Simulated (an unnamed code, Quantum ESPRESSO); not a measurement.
# VOs (Pm-3m): electron–phonon coupling with Quantum ESPRESSO, part 2 of 7

Each step names its level of theory.

So far. Step 2 (Relaxing cell and atoms): The largest force is now zero by symmetry and the largest stress component 2.0e-4 GPa. Step 3 (Ground state with pw.x): With these potentials, mesh and smearing the cell is at -0.24 GPa. The relaxed cell has a = 2.988 Å (conventional setting).

## Step 4: Phonons and couplings with ph.x: Fermi–Dirac smearing of 0.1 eV

Level of this step: DFT PBEsol, scalar-relativistic, plane waves, GBRV ultrasoft pseudopotentials (Quantum ESPRESSO).

ph.x gives each mode's frequency and linewidth; λ of a mode follows from Gaussian double-delta sums over the k mesh, here at four widths.

Input file ph.in:

```
phonons and couplings
&inputph
   prefix = 'x'
   outdir = './tmp'
   tr2_ph = 1.0d-15
   fildyn = 'x.dyn'
   fildvscf = 'dvscf'
   ldisp = .true.
   nq1 = 2
   nq2 = 2
   nq3 = 2
   electron_phonon = 'simple'
   el_ph_ngauss = 0
   el_ph_sigma = 0.00734986
   el_ph_nsigma = 4
   alpha_mix(1) = 0.5
   amass(1) = 50.9415
   amass(2) = 190.23
/
```

Started as:

```
$ OMP_NUM_THREADS=1 mpirun -n 4 ph.x -nk 4 -in ph.in > ph.x.log
```

Log:

```text
[banner, memory and clock lines left out]
Program PHONON v.7.5

     ./tmp/x.save/

     IMPORTANT: XC functional enforced from input :
     Exchange-correlation= PBESOL
                           (   1   4  10   8   0   0   0)
     Any further DFT definition will be discarded
     Please, verify this is what you really want

     G-vector sticks info

     Check: negative core charge=   -0.000001

     negative rho (up, down):  1.308E-01 0.000E+00
     Reading collected, re-writing distributed wavefunctions in ./tmp/

     Dynamical matrices for ( 2, 2, 2)  uniform grid of q-points
     (   4 q-points):
       N         xq(1)         xq(2)         xq(3)
       1   0.000000000   0.000000000   0.000000000
       2   0.000000000   0.000000000  -0.500000000
       3   0.000000000  -0.500000000  -0.500000000
       4  -0.500000000  -0.500000000  -0.500000000

     Number and degeneracy of irreps per q-point
       N         xq(1)         xq(2)         xq(3)   N irreps
       1   0.000000000   0.000000000   0.000000000       2
        3   3
       2   0.000000000   0.000000000  -0.500000000       4
        1   2   1   2
       3   0.000000000  -0.500000000  -0.500000000       4
        1   1   2   2
       4  -0.500000000  -0.500000000  -0.500000000       2
        3   3

     Saving dvscf to file. Distribute only q points, not irreducible representations.

     Calculation of q =    0.0000000   0.0000000   0.0000000

     phonons and couplings

     bravais-lattice index     =            1
     lattice parameter (alat)  =       5.6461  a.u.
     unit-cell volume          =     179.9847 (a.u.)^3
     number of atoms/cell      =            2
     number of atomic types    =            2
     kinetic-energy cut-off    =      45.0000  Ry
     charge density cut-off    =     360.0000  Ry
     convergence threshold     =      1.0E-15
     beta                      =       0.5000
     number of iterations used =            4
     Exchange-correlation= PBESOL
                           (   1   4  10   8   0   0   0)

     celldm(1)=    5.64606  celldm(2)=    0.00000  celldm(3)=    0.00000
     celldm(4)=    0.00000  celldm(5)=    0.00000  celldm(6)=    0.00000

     crystal axes: (cart. coord. in units of alat)
               a(1) = (  1.0000  0.0000  0.0000 )
               a(2) = (  0.0000  1.0000  0.0000 )
               a(3) = (  0.0000  0.0000  1.0000 )

     reciprocal axes: (cart. coord. in units 2 pi/alat)
               b(1) = (  1.0000  0.0000  0.0000 )
               b(2) = (  0.0000  1.0000  0.0000 )
               b(3) = (  0.0000  0.0000  1.0000 )

     Atoms inside the unit cell:

     Cartesian axes

     site n.  atom      mass           positions (alat units)
        1  V      50.9415   tau(    1) = (    0.00000    0.00000    0.00000  )
        2  Os    190.2300   tau(    2) = (    0.50000    0.50000    0.50000  )

     Computing dynamical matrix for
                    q = (   0.0000000   0.0000000   0.0000000 )

     49 Sym.Ops. (with q -> -q+G )

     G cutoff =  290.6921  (  20719 G-vectors)     FFT grid: ( 36, 36, 36)
     G cutoff =  145.3460  (   7249 G-vectors)  smooth grid: ( 25, 25, 25)

     number of k points=    35  Fermi-Dirac smearing, width (Ry)=  0.0073

     PseudoPot. # 1 for V  read from file:
     ./pseudo/V.upf
     Pseudo is Ultrasoft + core correction, Zval = 13.0
     Using radial grid of  853 points,  6 beta functions with:
                l(1) =   0
                l(2) =   0
                l(3) =   1
                l(4) =   1
                l(5) =   2
                l(6) =   2
     Q(r) pseudized with  8 coefficients,  rinner =    1.100   1.100   1.100
                                                       1.100   1.100

     PseudoPot. # 2 for Os read from file:
     ./pseudo/Os.upf
     Pseudo is Ultrasoft + core correction, Zval = 16.0
     Using radial grid of  983 points,  8 beta functions with:
                l(1) =   0
                l(2) =   0
                l(3) =   1
                l(4) =   1
                l(5) =   2
                l(6) =   2
                l(7) =   3
                l(8) =   3
     Q(r) pseudized with  8 coefficients,  rinner =    1.150   1.150   1.150
                                                       1.150   1.150   1.150
                                                       1.150

     Mode symmetry, O_h (m-3m)  point group:

     Atomic displacements:
     There are    2 irreducible representations

     Representation     1      3 modes -  To be done

     Representation     2      3 modes -  To be done

     Alpha used in Ewald sum =   2.8000

     negative rho (up, down):  1.308E-01 0.000E+00

     Representation #   1 modes #   1   2   3

     Self-consistent Calculation

     Pert. #  1: Fermi energy shift (Ry) =     0.0000E+00     0.0000E+00
     Pert. #  2: Fermi energy shift (Ry) =     0.0000E+00     0.0000E+00
     Pert. #  3: Fermi energy shift (Ry) =     0.0000E+00     0.0000E+00

      thresh= 1.000E-02 alpha_mix =  0.500 |ddv_scf|^2 =  7.113E-06

     Pert. #  1: Fermi energy shift (Ry) =     0.0000E+00     0.0000E+00
     Pert. #  2: Fermi energy shift (Ry) =     0.0000E+00     0.0000E+00
     Pert. #  3: Fermi energy shift (Ry) =     0.0000E+00     0.0000E+00

      thresh= 2.667E-04 alpha_mix =  0.500 |ddv_scf|^2 =  9.546E-08

     Pert. #  1: Fermi energy shift (Ry) =     0.0000E+00     0.0000E+00
     Pert. #  2: Fermi energy shift (Ry) =     0.0000E+00     0.0000E+00
     Pert. #  3: Fermi energy shift (Ry) =     0.0000E+00     0.0000E+00

      thresh= 3.090E-05 alpha_mix =  0.500 |ddv_scf|^2 =  5.695E-09

     Pert. #  1: Fermi energy shift (Ry) =     0.0000E+00     0.0000E+00
     Pert. #  2: Fermi energy shift (Ry) =     0.0000E+00     0.0000E+00
     Pert. #  3: Fermi energy shift (Ry) =     0.0000E+00     0.0000E+00

      thresh= 7.546E-06 alpha_mix =  0.500 |ddv_scf|^2 =  2.730E-10

     Pert. #  1: Fermi energy shift (Ry) =     0.0000E+00     0.0000E+00
     Pert. #  2: Fermi energy shift (Ry) =     0.0000E+00     0.0000E+00
     Pert. #  3: Fermi energy shift (Ry) =     0.0000E+00     0.0000E+00

      thresh= 1.652E-06 alpha_mix =  0.500 |ddv_scf|^2 =  2.456E-12

     Pert. #  1: Fermi energy shift (Ry) =     0.0000E+00     0.0000E+00
[...]
thresh= 1.567E-07 alpha_mix =  0.500 |ddv_scf|^2 =  3.220E-14

[...]
thresh= 1.794E-08 alpha_mix =  0.500 |ddv_scf|^2 =  2.744E-15

[...]
thresh= 5.238E-09 alpha_mix =  0.500 |ddv_scf|^2 =  6.230E-17

     End of self-consistent calculation

     Convergence has been achieved

     Representation #   2 modes #   4   5   6

     Self-consistent Calculation
[...]
k = 0.2500 0.2500 0.3750 (   927 PWs)   bands (ev):

[...]
k = 0.2500 0.2500-0.5000 (   920 PWs)   bands (ev):

[...]
k = 0.2500 0.3750 0.3750 (   926 PWs)   bands (ev):

[...]
k =-0.2500-0.1250-0.1250 (   914 PWs)   bands (ev):

[...]
k = 0.2500 0.3750-0.5000 (   928 PWs)   bands (ev):

[...]
k =-0.2500-0.1250-1.0000 (   921 PWs)   bands (ev):

[...]
k = 0.2500-0.5000-0.5000 (   920 PWs)   bands (ev):

[...]
k =-0.2500-1.0000-1.0000 (   908 PWs)   bands (ev):

[...]
k = 0.3750 0.3750 0.3750 (   931 PWs)   bands (ev):

[...]
k =-0.1250-0.1250-0.1250 (   916 PWs)   bands (ev):

[...]
k = 0.3750 0.3750-0.5000 (   930 PWs)   bands (ev):

[...]
k =-0.1250-0.1250-1.0000 (   925 PWs)   bands (ev):

[...]
k = 0.3750-0.5000-0.5000 (   932 PWs)   bands (ev):

[...]
k =-0.1250-1.0000-1.0000 (   916 PWs)   bands (ev):

[...]
13.4440  16.5511  16.6540  20.5647  20.5647  20.7598  23.2611  23.7264
    24.7800  24.7800  25.2460  30.3260  32.5994  32.5994  39.3408  40.6860

          k =-0.5000-0.5000-0.5000 (   912 PWs)   bands (ev):

   -63.9880 -41.7392 -23.4548 -23.4548 -23.4548 -15.8310 -15.8310 -15.8310
    18.0271  18.0271  18.0271  20.2967  20.2967  20.2967  23.8083  23.8083
    24.3693  24.3693  30.1682  31.9284  31.9284  31.9284  32.5411  34.9995

          k =-1.0000-1.0000-1.0000 (   925 PWs)   bands (ev):

   -64.0139 -41.7891 -23.2951 -23.2951 -23.2951 -15.6549 -15.6549 -15.6549
    13.0854  16.3776  16.3776  20.6182  20.6182  20.6182  23.6035  23.6035
    25.4639  25.4639  25.4639  31.5175  31.5175  31.5175  40.1599  40.1599

     the Fermi energy is    22.7765 ev

     Writing config to output data dir ./tmp/_ph0/x.q_4/x.save/ :
     XML data file

     phonons and couplings

     bravais-lattice index     =            1
     lattice parameter (alat)  =       5.6461  a.u.
     unit-cell volume          =     179.9847 (a.u.)^3
     number of atoms/cell      =            2
     number of atomic types    =            2
     kinetic-energy cut-off    =      45.0000  Ry
     charge density cut-off    =     360.0000  Ry
     convergence threshold     =      1.0E-15
     beta                      =       0.5000
     number of iterations used =            4
     Exchange-correlation= PBESOL
                           (   1   4  10   8   0   0   0)

     celldm(1)=    5.64606  celldm(2)=    0.00000  celldm(3)=    0.00000
     celldm(4)=    0.00000  celldm(5)=    0.00000  celldm(6)=    0.00000

     crystal axes: (cart. coord. in units of alat)
               a(1) = (  1.0000  0.0000  0.0000 )
               a(2) = (  0.0000  1.0000  0.0000 )
               a(3) = (  0.0000  0.0000  1.0000 )

     reciprocal axes: (cart. coord. in units 2 pi/alat)
               b(1) = (  1.0000  0.0000  0.0000 )
               b(2) = (  0.0000  1.0000  0.0000 )
               b(3) = (  0.0000  0.0000  1.0000 )

     Atoms inside the unit cell:

     Cartesian axes

     site n.  atom      mass           positions (alat units)
        1  V      50.9415   tau(    1) = (    0.00000    0.00000    0.00000  )
        2  Os    190.2300   tau(    2) = (    0.50000    0.50000    0.50000  )

     Computing dynamical matrix for
                    q = (  -0.5000000  -0.5000000  -0.5000000 )

     49 Sym.Ops. (with q -> -q+G )

     G cutoff =  290.6921  (  20719 G-vectors)     FFT grid: ( 36, 36, 36)
     G cutoff =  145.3460  (   7249 G-vectors)  smooth grid: ( 25, 25, 25)

     number of k points=    70  Fermi-Dirac smearing, width (Ry)=  0.0073

     PseudoPot. # 1 for V  read from file:
     ./pseudo/V.upf
     Pseudo is Ultrasoft + core correction, Zval = 13.0
     Using radial grid of  853 points,  6 beta functions with:
[...]
Q(r) pseudized with  8 coefficients,  rinner =    1.100   1.100   1.100
                                                       1.100   1.100

     PseudoPot. # 2 for Os read from file:
     ./pseudo/Os.upf
     Pseudo is Ultrasoft + core correction, Zval = 16.0
     Using radial grid of  983 points,  8 beta functions with:
                l(1) =   0
                l(2) =   0
                l(3) =   1
                l(4) =   1
                l(5) =   2
                l(6) =   2
                l(7) =   3
                l(8) =   3
     Q(r) pseudized with  8 coefficients,  rinner =    1.150   1.150   1.150
                                                       1.150   1.150   1.150
                                                       1.150

     Mode symmetry, O_h (m-3m)  point group:

     Atomic displacements:
     There are    2 irreducible representations

     Representation     1      3 modes -  To be done

     Representation     2      3 modes -  To be done

     Alpha used in Ewald sum =   2.8000

     negative rho (up, down):  1.308E-01 0.000E+00

     Representation #   1 modes #   1   2   3

     Self-consistent Calculation

[...]
End of self-consistent calculation

     Convergence has been achieved

     Representation #   2 modes #   4   5   6

     Self-consistent Calculation

      thresh= 1.000E-02 alpha_mix =  0.500 |ddv_scf|^2 =  1.437E-05

      thresh= 3.790E-04 alpha_mix =  0.500 |ddv_scf|^2 =  3.007E-07

      thresh= 5.484E-05 alpha_mix =  0.500 |ddv_scf|^2 =  6.431E-09

      thresh= 8.019E-06 alpha_mix =  0.500 |ddv_scf|^2 =  1.789E-10

      thresh= 1.338E-06 alpha_mix =  0.500 |ddv_scf|^2 =  6.695E-13

      thresh= 8.182E-08 alpha_mix =  0.500 |ddv_scf|^2 =  5.995E-14

      thresh= 2.448E-08 alpha_mix =  0.500 |ddv_scf|^2 =  1.872E-15

      thresh= 4.326E-09 alpha_mix =  0.500 |ddv_scf|^2 =  6.925E-18

     End of self-consistent calculation

     Convergence has been achieved

     Number of q in the star =    1
     List of q in the star:
          1  -0.500000000  -0.500000000  -0.500000000

     Diagonalizing the dynamical matrix

     q = (   -0.500000000  -0.500000000  -0.500000000 )

 **************************************************************************
     freq (    1) =       4.618699 [THz] =     154.063200 [cm-1]
     freq (    2) =       4.618699 [THz] =     154.063200 [cm-1]
     freq (    3) =       4.618699 [THz] =     154.063200 [cm-1]
     freq (    4) =       7.173400 [THz] =     239.278854 [cm-1]
     freq (    5) =       7.173400 [THz] =     239.278854 [cm-1]
     freq (    6) =       7.173400 [THz] =     239.278854 [cm-1]
 **************************************************************************

     Mode symmetry, O_h (m-3m)  point group:

     freq (   1-   3) =        154.1  [cm-1]   --> T_2g G_25' G_5+
     freq (   4-   6) =        239.3  [cm-1]   --> T_1u G_15  G_4-

     Gaussian Broadening:   0.007 Ry, ngauss=   0
     DOS = 21.590269 states/spin/Ry/Unit Cell at Ef= 22.833052 eV
     double delta at Ef =**********
[...]
Gaussian Broadening:   0.015 Ry, ngauss=   0
     DOS = 17.234249 states/spin/Ry/Unit Cell at Ef= 22.791551 eV
     double delta at Ef =621.823547
[...]
Gaussian Broadening:   0.022 Ry, ngauss=   0
     DOS = 16.421621 states/spin/Ry/Unit Cell at Ef= 22.757026 eV
     double delta at Ef =510.279468
[...]
lambda(    5)=  0.1532   gamma=  123.60 GHz
     lambda(    6)=  0.1532   gamma=  123.60 GHz

     Gaussian Broadening:   0.029 Ry, ngauss=   0
     DOS = 15.695920 states/spin/Ry/Unit Cell at Ef= 22.725704 eV
     double delta at Ef =461.163356
     lambda(    1)=  0.0905   gamma=   28.92 GHz
     lambda(    2)=  0.0905   gamma=   28.92 GHz
     lambda(    3)=  0.0905   gamma=   28.92 GHz
     lambda(    4)=  0.1404   gamma=  108.28 GHz
     lambda(    5)=  0.1404   gamma=  108.28 GHz
     lambda(    6)=  0.1404   gamma=  108.28 GHz
```

Hardware: 4 MPI ranks of Arm Neoverse V2, shared host.

Numbers from this step:

- highest frequency, solved or plainly interpolated: 282.0 cm⁻¹
- omega log against width: 20.83, 18.84, 18.01, 17.58 meV, at widths 0.1 to 0.4 eV

As ph.x prints them, no sum rule imposed; at the zone centre the sum is no linewidth. Double-delta sums:

| q1 | q2 | q3 | star | mode | omega (meV) | lambda_q, sigma 0.1 eV | lambda_q, sigma 0.2 eV | lambda_q, sigma 0.3 eV | lambda_q, sigma 0.4 eV | half width at sigma 0.2 (meV) |
| --- | --- | --- | --- | --- | --- | --- | --- | --- | --- | --- |
| 0 | 0 | 0 | 1 | 1 | 0.168 | 0 | 0 | 0 | 0 | 0 |
| 0 | 0 | 0 | 1 | 2 | 0.168 | 0 | 0 | 0 | 0 | 0 |
| 0 | 0 | 0 | 1 | 3 | 0.168 | 0 | 0 | 0 | 0 | 0 |
| 0 | 0 | 0 | 1 | 4 | 16.61 | 0.1923 | 0.4343 | 0.6017 | 0.6273 | 0.4766 |
| 0 | 0 | 0 | 1 | 5 | 16.61 | 0.1923 | 0.4343 | 0.6017 | 0.6273 | 0.4766 |
| 0 | 0 | 0 | 1 | 6 | 16.61 | 0.1923 | 0.4343 | 0.6017 | 0.6273 | 0.4766 |
| 0 | 0 | -0.5 | 3 | 1 | 12.89 | 0.2561 | 0.2732 | 0.2394 | 0.2239 | 0.1807 |
| 0 | 0 | -0.5 | 3 | 2 | 12.89 | 0.2561 | 0.2732 | 0.2394 | 0.2239 | 0.1807 |
| 0 | 0 | -0.5 | 3 | 3 | 17.94 | 0.3124 | 0.2105 | 0.1689 | 0.1444 | 0.2696 |
| 0 | 0 | -0.5 | 3 | 4 | 28.1 | 0.0985 | 0.0895 | 0.0737 | 0.064 | 0.2814 |
| 0 | 0 | -0.5 | 3 | 5 | 28.1 | 0.0985 | 0.0895 | 0.0737 | 0.064 | 0.2814 |
| 0 | 0 | -0.5 | 3 | 6 | 34.71 | 0.4902 | 0.3097 | 0.2444 | 0.21 | 1.485 |
| 0 | -0.5 | -0.5 | 3 | 1 | 11.52 | 0.1373 | 0.1328 | 0.1757 | 0.1993 | 0.07014 |
| 0 | -0.5 | -0.5 | 3 | 2 | 11.52 | 0.1373 | 0.1328 | 0.1757 | 0.1993 | 0.07014 |
| 0 | -0.5 | -0.5 | 3 | 3 | 12.11 | 0.1481 | 0.2152 | 0.2665 | 0.2638 | 0.1255 |
| 0 | -0.5 | -0.5 | 3 | 4 | 24.09 | 0.1597 | 0.1562 | 0.2005 | 0.2066 | 0.3609 |
| 0 | -0.5 | -0.5 | 3 | 5 | 34.96 | 0.0958 | 0.0478 | 0.0426 | 0.0389 | 0.2323 |
| 0 | -0.5 | -0.5 | 3 | 6 | 34.96 | 0.0958 | 0.0478 | 0.0426 | 0.0389 | 0.2323 |
| -0.5 | -0.5 | -0.5 | 1 | 1 | 19.1 | 0.2546 | 0.1292 | 0.102 | 0.0905 | 0.1876 |
| -0.5 | -0.5 | -0.5 | 1 | 2 | 19.1 | 0.2546 | 0.1292 | 0.102 | 0.0905 | 0.1876 |
| -0.5 | -0.5 | -0.5 | 1 | 3 | 19.1 | 0.2546 | 0.1292 | 0.102 | 0.0905 | 0.1876 |
| -0.5 | -0.5 | -0.5 | 1 | 4 | 29.67 | 0.3556 | 0.1823 | 0.1532 | 0.1404 | 0.6383 |
| -0.5 | -0.5 | -0.5 | 1 | 5 | 29.67 | 0.3556 | 0.1823 | 0.1532 | 0.1404 | 0.6383 |
| -0.5 | -0.5 | -0.5 | 1 | 6 | 29.67 | 0.3556 | 0.1823 | 0.1532 | 0.1404 | 0.6383 |

Mean over the q mesh without its centre; few wavevectors enter, so none of the widths can be taken as converged. The coupling constant λ, lambda by Gaussian width:

| Gaussian width (eV) | coupling constant λ, lambda |
| --- | --- |
| 0.100 | 1.24 |
| 0.200 | 0.981 |
| 0.300 | 0.942 |
| 0.400 | 0.903 |

λ runs from 1.24 at 0.1 eV to 0.903 at 0.4 eV.

(Continued in part 3 of 7.)

[Logs are printed without paths, hosts, clocks, repeated set-up lines and the standing remarks that a program may print on its own settings, such as how far it seeks lower states.]

[Hosts, paths, dates, database ids (printed as entryN), source tags and the programs' standing remarks are cut or masked in the printed files.]
